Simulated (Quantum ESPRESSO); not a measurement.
# Energy and gap at +3 % biaxial strain: 1T-GeS2, 1 layer

**Set-up.** Quantum ESPRESSO 7.5 driven by ASE, PBE, GBRV ultrasoft, ESM (bc1); atomic heights clamped; cell area 10.280 Å² at zero strain.

| strain (%) | energy (meV a cell) | gap on the mesh (eV) |
| --- | --- | --- |
| −3 | 76.58 | 0.703 |
| −1.5 | 18.01 | 0.725 |
| 0 | 0.00 | 0.742 |
| +1.5 | 17.67 | 0.755 |

To predict: What are energy and gap at +3 %, and how stiff is the sheet?

By hand: About zero, E'' = (18.01 + 17.67 − 2 × 0.00)/1.5² = 15.86 meV per %² and E' = (17.67 − 18.01)/3 = −0.11 meV per %. With E = A K ε², where K = (C11 + C22)/2 + C12 (C11 + C12 for a hexagonal sheet), K = 15.86 × 10/(2 × 10.280) × 16.02 = 124 N/m. The parabola gives E(+3 %) = 0.00 + 3 × (−0.11) + 4.5 × 15.86 = 71.0 meV. Continuing the last slope, the gap is 2 × 0.755 − 0.742 = 0.768 eV.

What the calculation gave: E = 66.7 meV and the gap 0.763 eV. The parabola misses by +4.3 meV, too high, since bonds soften under tension. The gap's line misses by +0.005 eV.

**Limits.** Clamped heights stiffen sheets with several planes. Semilocal gap, no spin-orbit coupling.

The run (Quantum ESPRESSO, whole script of 5 runs, PBE, GeS2, k-mesh 12×12×1, cutoff 40 Ry) took 2.4 min on 2 MPI ranks of Intel Xeon 6975P-C (Granite Rapids), shared host.
